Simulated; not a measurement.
I(V) of Cr(110) + 2 layers Fe(110) / 4.0 Å vacuum / Cr(110). The cell holds 26 atoms: 24 Cr and 2 Fe. Cell: a = 2.498 Å, b = 2.498 Å, c = 66.886 Å, α = 90.0°, β = 90.0°, γ = 109.5°. It derives from Cr and Fe. Regions: left lead, 14 atoms (12 Cr and 2 Fe); right lead, 12 atoms (12 Cr). Vacuum lies along c. The calculation used plane-wave DFT, PBE, PAW files, collinear spin; density and current solved under bias between two reservoirs (Landauer), atoms on ideal sites; PAW set soft_1 (and 1 further level or step), with cutoff 420 eV, 8×8×1 k-mesh, Fermi-Dirac occupations, smearing width 0.1 eV, lead face Cr(110), overlayer Fe(110), overlayer layers 2, gap width 4 A, plane to plane, PAW set soft 1, starting moments on Fe, summing to 6 μB in one of its runs. The conductance at 0 V is 1.9e14 S/m². The current density at -1 V is -1.11e14 A/m² and the current density at -0.5 V is -6.37e13 A/m². The current density at 0.5 V is 5.75e13 A/m², the current density at 1 V is 8.68e13 A/m² and the voltage drop at 1 V is 0.896 V. It took 1 run, 59 min in all on 8 threads of Arm Neoverse V2, shared host (the runs of this entry). The junction passes 8.7e13 A/m² at 1 V and has a conductance of 1.9e14 S/m² at 0 V. With 0.14 G0 per surface cell the junction lies between tunnelling and contact. The run is spin-polarised, with a total moment of 4.66 μB a cell (absolute 5.47). The program's warnings: minimisation memory short and xc potential rough in thin density. One magnetic start was tried, and the two spins conduct in parallel without mixing.

[Hosts, paths, dates, database ids (printed as entryN), source tags and the programs' standing remarks are cut or masked in the printed files.]
